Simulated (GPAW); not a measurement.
## STM contrast on 1T-BiSCl monolayer

Aim: Tersoff-Hamann images of 1T-BiSCl monolayer at several biases.

Calculated with GPAW 26.7.0; GPAW, PAW setups; layer in a repeated cell with vacuum, relaxation of atoms and in-plane cell, in the first sound run; inputs show where later runs differ.

## Step 1: The structure

The cell holds 3 atoms: 1 Cl, 1 Bi and 1 S. Cell: a = 4.080 Å, b = 4.080 Å, c = 18.809 Å, α = 90.0°, β = 90.0°, γ = 120.0°. Vacuum lies along c.

## Step 2: Relaxing the atoms

Forces are removed first; all later runs use this geometry.

File run.py:

```python
import json
import numpy as np
from ase import Atoms
from ase.filters import FrechetCellFilter
from ase.optimize import BFGS
from gpaw import GPAW, PW

slab = Atoms(
    ['Cl', 'Bi', 'S'],
    positions=[
        [2.03988, 1.17772, 8.00000],
        [0.00000, 0.00000, 9.44258],
        [-0.00000, 2.35544, 10.80923]],
    cell=[[4.07975, 0.0, 0.0], [-2.03988, 3.53317, 0.0], [0.0, 0.0, 18.8092]],
    pbc=[True, True, True])

slab.calc = GPAW(mode=PW(600), xc='PBE', kpts={'size': (9, 9, 1), 'gamma': True},
                 occupations={'name': 'fermi-dirac', 'width': 0.05}, nbands='160%',
                 convergence={'density': 1e-05}, maxiter=200,
                 symmetry={'tolerance': 1e-3}, txt='slab.txt')
result = {}
# The in-plane cell is free; stress needs a cell that repeats along all three vectors
path = []
opt = BFGS(FrechetCellFilter(slab, mask=[1, 1, 0, 0, 0, 1]), maxstep=0.2)
opt.attach(lambda: path.append((slab.get_potential_energy(), slab.positions.tolist(), slab.get_forces().tolist())))
result['relaxed'] = bool(opt.run(fmax=0.02, steps=45))
result['path'] = path
result['cell'] = slab.cell.tolist()
print('in-plane lattice', slab.cell.cellpar().round(4)[[0, 1, 5]])
energy = slab.get_potential_energy()
fermi = slab.calc.get_fermi_level()
v = slab.calc.get_electrostatic_potential().mean((0, 1)) - fermi
n = slab.calc.get_pseudo_density().mean((0, 1))
L = slab.cell[2, 2]
z = np.arange(len(v)) * L / len(v)
low, high = slab.positions[:, 2].min(), slab.positions[:, 2].max()
below, above = np.interp([low - 5.8, high + 5.8], z, v)
slopes = [np.interp(x, z, np.gradient(v, z)) for x in (low - 5.8, high + 5.8)]
eps = np.array([[slab.calc.get_eigenvalues(k, s) for k in range(len(slab.calc.get_ibz_k_points()))]
                for s in range(slab.calc.get_number_of_spins())]) - fermi
top, bottom = eps[eps < 0].max(), eps[eps > 0].min()
dipole = slab.get_dipole_moment()[2]
print(f'energy {energy:.4f} eV, Fermi level {fermi:.4f} eV, dipole {dipole:.5f} e A')
print(f'potential 5.8 A off the faces, from the Fermi level: lower {below:.4f} eV, upper {above:.4f} eV')
print(f'slope of the potential there: lower {slopes[0]:.5f}, upper {slopes[1]:.5f} eV/A')
print(f'nearest levels on the mesh: {top:.4f} and {bottom:.4f} eV')
print('magnetic moment', round(slab.get_magnetic_moment(), 3))
result.update(energy=energy, fermi=fermi, dipole=dipole, below=below, above=above, slopes=slopes, edges=[top, bottom],
              z=z.tolist(), v=v.tolist(), n=n.tolist(), positions=slab.positions.tolist(),
              forces=slab.get_forces(apply_constraint=False).tolist(), moments=slab.get_magnetic_moments().tolist())
json.dump(result, open('result.json', 'w'))
```

Started as:

```bash
OMP_NUM_THREADS=1 OPENBLAS_NUM_THREADS=1 python run.py
```

Log:

```text
Step          Energy          fmax
BFGS:    0      -12.262982        1.542606
BFGS:    1      -12.330365        1.284769
BFGS:    2      -12.471646        0.319005
BFGS:    3      -12.477238        0.235700
BFGS:    4      -12.481008        0.220320
BFGS:    5      -12.488649        0.271233
BFGS:    6      -12.498307        0.268650
BFGS:    7      -12.505917        0.184864
BFGS:    8      -12.508927        0.114293
BFGS:    9      -12.509599        0.091137
BFGS:   10      -12.509854        0.059364
BFGS:   11      -12.509987        0.014995
in-plane lattice [  4.0632   4.0632 120.    ]
energy -12.5100 eV, Fermi level -2.7816 eV, dipole 0.03001 e A
potential 5.8 A off the faces, from the Fermi level: lower 5.9479 eV, upper 5.8666 eV
slope of the potential there: lower 0.02024, upper 0.02021 eV/A
nearest levels on the mesh: -0.9465 and 0.8307 eV
magnetic moment 0.0
```

Wall time 6.4 min (1 thread of Intel Xeon at 2.60GHz (Ice Lake), shared host); peak memory 0.41 GiB.

Numbers from this step:

| Quantity | Value |
| --- | --- |
| dipole along the normal | 0.03001 e·Å |
| levels nearest the Fermi level on the mesh | -0.9465, 0.8307 eV from the Fermi level |

The electrostatic potential energy of an electron (without an applied field's), less the Fermi level, planar mean by z:

```csv
z (Å),"electrostatic potential energy of an electron (without an applied field's), less the Fermi level, planar mean (eV)"
0,5.91
1,5.93
2,5.95
3,5.97
4,5.99
5,6.01
6,5.95
7,3.61
8,-6.74
9,-6.82
10,-8.96
11,-10.2
12,4.48
13,5.73
14,5.81
15,5.83
16,5.85
17,5.87
18,5.89
```

Pseudo valence density, planar mean against z:

```csv
z (Å),"pseudo valence density, planar mean (e/Å³)"
4.5,3.6e-5
5.0,1.9e-4
5.5,1.0e-3
6.0,0.00538
6.5,0.0296
7.0,0.144
7.5,0.329
8.0,0.352
8.5,0.265
9.0,0.383
9.5,0.992
10.0,0.505
10.5,0.350
11.0,0.261
11.5,0.217
12.0,0.0677
12.5,0.0149
13.0,0.00315
13.5,6.7e-4
14.0,1.4e-4
14.5,3.1e-5
```

The relaxation lowered the energy of the cell by 0.247 eV (energies extrapolated to zero smearing; the optimiser's log prints free energies). The largest force left on a free atom is 0.015 eV/Å.

## Step 3: The slab's potential

The work function is the vacuum plateau of the electrostatic potential less the Fermi level; a dipole layer lets the two faces have plateaus of their own.

This step: GPAW, PAW setups; slab in vacuum (GPAW 26.7.0).

The cell differs from the one that the last finished run ended in (c 18.809 → 19.186 Å).

File run.py:

```python
import json
import numpy as np
from ase import Atoms
from ase.dft.stm import STM
from gpaw import GPAW, PW

slab = Atoms(
    ['Cl', 'Bi', 'S'],
    positions=[
        [2.03160, 1.17294, 8.00000],
        [0.00000, -0.00000, 9.76086],
        [-0.00000, 2.34588, 11.18582]],
    cell=[[4.06319, -0.0, 0.0], [-2.0316, 3.51882, 0.0], [0.0, 0.0, 19.1858]],
    pbc=[True, True, False])

slab.calc = GPAW(mode=PW(400), xc='PBE', kpts={'size': (9, 9, 1), 'gamma': True},
                 occupations={'name': 'fermi-dirac', 'width': 0.05}, nbands='160%',
                 convergence={'density': 1e-05}, maxiter=200,
                 poissonsolver={'dipolelayer': 'xy'},
                 symmetry={'tolerance': 1e-3}, txt='slab.txt')
result = {}
energy = slab.get_potential_energy()
fermi = slab.calc.get_fermi_level()
v = slab.calc.get_electrostatic_potential().mean((0, 1)) - fermi
n = slab.calc.get_pseudo_density().mean((0, 1))
L = slab.cell[2, 2]
z = np.arange(len(v)) * L / len(v)
low, high = slab.positions[:, 2].min(), slab.positions[:, 2].max()
below, above = np.interp([low - 5.8, high + 5.8], z, v)
slopes = [np.interp(x, z, np.gradient(v, z)) for x in (low - 5.8, high + 5.8)]
eps = np.array([[slab.calc.get_eigenvalues(k, s) for k in range(len(slab.calc.get_ibz_k_points()))]
                for s in range(slab.calc.get_number_of_spins())]) - fermi
top, bottom = eps[eps < 0].max(), eps[eps > 0].min()
dipole = slab.get_dipole_moment()[2]
print(f'energy {energy:.4f} eV, Fermi level {fermi:.4f} eV, dipole {dipole:.5f} e A')
print(f'potential 5.8 A off the faces, from the Fermi level: lower {below:.4f} eV, upper {above:.4f} eV')
print(f'slope of the potential there: lower {slopes[0]:.5f}, upper {slopes[1]:.5f} eV/A')
print(f'nearest levels on the mesh: {top:.4f} and {bottom:.4f} eV')
print('magnetic moment', round(slab.get_magnetic_moment(), 3))
result.update(energy=energy, fermi=fermi, dipole=dipole, below=below, above=above, slopes=slopes, edges=[top, bottom],
              z=z.tolist(), v=v.tolist(), n=n.tolist(), positions=slab.positions.tolist(),
              forces=slab.get_forces(apply_constraint=False).tolist(), moments=slab.get_magnetic_moments().tolist())

# Images need the states of the whole zone, up to time reversal
slab.calc = slab.calc.fixed_density(symmetry={'point_group': False}, txt='states.txt', nbands='220%',
                                    convergence={'bands': 'CBM+0.8'})
stm = STM(slab)
result['stm'] = []
for bias in [-0.5, 0.5]:
    height = high + 3.0
    current = stm.get_averaged_current(bias, height)
    x, y, h = stm.scan(bias, current)
    i, f = divmod(height / L * stm.ldos.shape[2], 1)
    I = abs((1 - f) * stm.ldos[:, :, int(i)] + f * stm.ldos[:, :, int(i) + 1])
    print(f'bias {bias} V: mean current at 3.0 A {current:.4e}, corrugation {np.ptp(h):.4f} A')
    result['stm'].append(dict(bias=bias, current=current, h=(h - high).tolist(), I=I.tolist()))
json.dump(result, open('result.json', 'w'))
```

Log:

```text
energy -12.4267 eV, Fermi level -2.8486 eV, dipole 0.02259 e A
potential 5.8 A off the faces, from the Fermi level: lower 6.0569 eV, upper 5.7713 eV
slope of the potential there: lower -0.00002, upper 0.00003 eV/A
nearest levels on the mesh: -0.9456 and 0.8362 eV
magnetic moment 0.0
bias -0.5 V: mean current at 3.0 A 0.0000e+00, corrugation 0.0000 A
bias 0.5 V: mean current at 3.0 A 0.0000e+00, corrugation 0.0000 A
```

Wall time 53 s (1 thread); peak memory 0.4 GiB.

This step gave:

```
dipole along the normal                    : 0.02259 e·Å
levels nearest the Fermi level on the mesh : -0.9456, 0.8362 eV from the Fermi level
upper work function                        : 5.771 eV
lower work function                        : 6.057 eV
upper ionisation energy                    : 6.717 eV
```

The electrostatic potential energy of an electron (without an applied field's), less the Fermi level, planar mean by z:

```csv
z (Å),"electrostatic potential energy of an electron (without an applied field's), less the Fermi level, planar mean (eV)"
0.0,5.91
0.5,6.06
1.0,6.06
1.5,6.06
2.0,6.06
2.5,6.06
3.0,6.06
3.5,6.06
4.0,6.06
4.5,6.06
5.0,6.06
5.5,6.05
6.0,6.02
6.5,5.85
7.0,4.94
7.5,0.253
8.0,-9.34
8.5,-2.23
9.0,-2.89
9.5,-12.7
10.0,-13.4
10.5,-5.54
11.0,-9.25
11.5,-4.76
12.0,3.12
12.5,5.21
13.0,5.65
13.5,5.75
14.0,5.77
14.5,5.77
15.0,5.77
15.5,5.77
16.0,5.77
16.5,5.77
17.0,5.77
17.5,5.77
18.0,5.77
18.5,5.77
19.0,5.84
```

Pseudo valence density, planar mean against z:

```csv
z (Å),"pseudo valence density, planar mean (e/Å³)"
0.00,0
0.64,0
1.28,0
1.92,0
2.56,0
3.20,1.4e-6
3.84,0
4.48,1.7e-5
5.33,2.5e-4
5.97,0.00211
6.61,0.0186
7.25,0.149
7.89,0.320
8.53,0.314
9.17,0.323
9.81,1.03
10.45,0.373
11.09,0.284
11.72,0.220
12.36,0.0453
13.00,0.00621
13.64,8.6e-4
14.50,6.4e-5
15.14,8.8e-6
15.78,1.6e-6
16.41,0
17.05,0
17.69,0
18.33,0
18.97,0
```

The layer is gapped, so the Fermi level lies somewhere inside the gap, set by smearing and numerics, and these work functions are no property of the material; the band edges below the vacuum level are. The potential is flat to 2.7e-5 eV/Å where it is read, so the vacuum is wide enough. At -0.5 and 0.5 V the search found no usable constant-current contour near the set height, since the window lies inside the gap and carries no current, so the printed corrugation is no image; it is left out.

## Step 4: A changed run

One more run, with changed settings.

run.py, as its differences from that of step 3:

```diff
@@ -3,4 +3,3 @@
 from ase import Atoms
-from ase.dft.stm import STM
-from gpaw import GPAW, PW
+from gpaw import GPAW
 
@@ -15,5 +14,5 @@
 
-slab.calc = GPAW(mode=PW(400), xc='PBE', kpts={'size': (9, 9, 1), 'gamma': True},
+slab.calc = GPAW(mode='fd', h=0.4, xc='PBE', kpts={'size': (9, 9, 1), 'gamma': True},
                  occupations={'name': 'fermi-dirac', 'width': 0.05}, nbands='160%',
-                 convergence={'density': 1e-05}, maxiter=200,
+                 convergence={'density': 1e-05}, maxiter=50,
                  poissonsolver={'dipolelayer': 'xy'},
@@ -42,16 +41,2 @@
               forces=slab.get_forces(apply_constraint=False).tolist(), moments=slab.get_magnetic_moments().tolist())
-
-# Images need the states of the whole zone, up to time reversal
-slab.calc = slab.calc.fixed_density(symmetry={'point_group': False}, txt='states.txt', nbands='220%',
-                                    convergence={'bands': 'CBM+0.8'})
-stm = STM(slab)
-result['stm'] = []
-for bias in [-0.5, 0.5]:
-    height = high + 3.0
-    current = stm.get_averaged_current(bias, height)
-    x, y, h = stm.scan(bias, current)
-    i, f = divmod(height / L * stm.ldos.shape[2], 1)
-    I = abs((1 - f) * stm.ldos[:, :, int(i)] + f * stm.ldos[:, :, int(i) + 1])
-    print(f'bias {bias} V: mean current at 3.0 A {current:.4e}, corrugation {np.ptp(h):.4f} A')
-    result['stm'].append(dict(bias=bias, current=current, h=(h - high).tolist(), I=I.tolist()))
 json.dump(result, open('result.json', 'w'))
```

Log:

```text
energy -5.7860 eV, Fermi level -5.9348 eV, dipole 0.01289 e A
potential 5.8 A off the faces, from the Fermi level: lower 6.0164 eV, upper 5.8533 eV
slope of the potential there: lower -0.00000, upper 0.00000 eV/A
nearest levels on the mesh: -0.8967 and 0.7818 eV
magnetic moment 0.0
```

Wall time 8.9 s (1 thread); peak memory 0.14 GiB.

The run finished. A setting was moved off its sound value on purpose, so it serves as a test and not as the result.

The fault put into the input: a grid far too coarse (mode = "fd" and h = 0.4).

Side by side:

```csv
quantity,this run,sound run,difference
dipole along the normal (e·Å),0.012889,0.022590,-0.00970
upper work function (eV),5.8533,5.7713,0.0819
lower work function (eV),6.0164,6.0569,-0.0406
upper ionisation energy (eV),6.7500,6.7170,0.0330
```

One result that differs is the upper work function, 5.85 eV against 5.77 eV.

## Step 5: Summary of results

```json
{
 "work function, upper and lower face (Fermi level placed in the gap by the smearing)": "5.771 and 6.057 eV",
 "ionisation energy from the upper face (highest filled level on the mesh)": "6.72 eV",
 "electron affinity from the upper face (lowest empty Kohn-Sham level on the mesh)": "4.94 eV",
 "dipole along the normal": "0.0226 e Å"
}
```

**Reading.** With plane waves and PBE the ionisation energy from the upper face is 6.72 eV and the Kohn-Sham electron affinity 4.94 eV. The two faces differ by 0.29 eV, the step that the slab's dipole makes (e p/(ε0 A) gives 0.29 eV), so the dipole layer is needed. The levels nearest the Fermi level on the mesh lie 1.78 eV apart, so the slab is gapped there: the smearing puts the Fermi level inside the gap, and from either face the ionisation energy is the work function plus 0.95 eV. Both are Kohn-Sham levels on the mesh, and semilocal gaps are too small, so the affinity tends to come out too large and the ionisation energy too small. With elements this heavy, spin-orbit coupling can move band edges by tenths of an eV. The relaxation of atoms and cell ran in a fully periodic cell without the dipole layer, so the atoms of this polar layer felt a small spurious field. The layer's cell and atoms come from the relaxation; spin-orbit coupling and temperature are left out.

[Logs are printed without paths, hosts, clocks, repeated set-up lines and the standing remarks that a program may print on its own settings, such as how far it seeks lower states.]

[Hosts, paths, dates, database ids (printed as entryN), source tags and the programs' standing remarks are cut or masked in the printed files.]
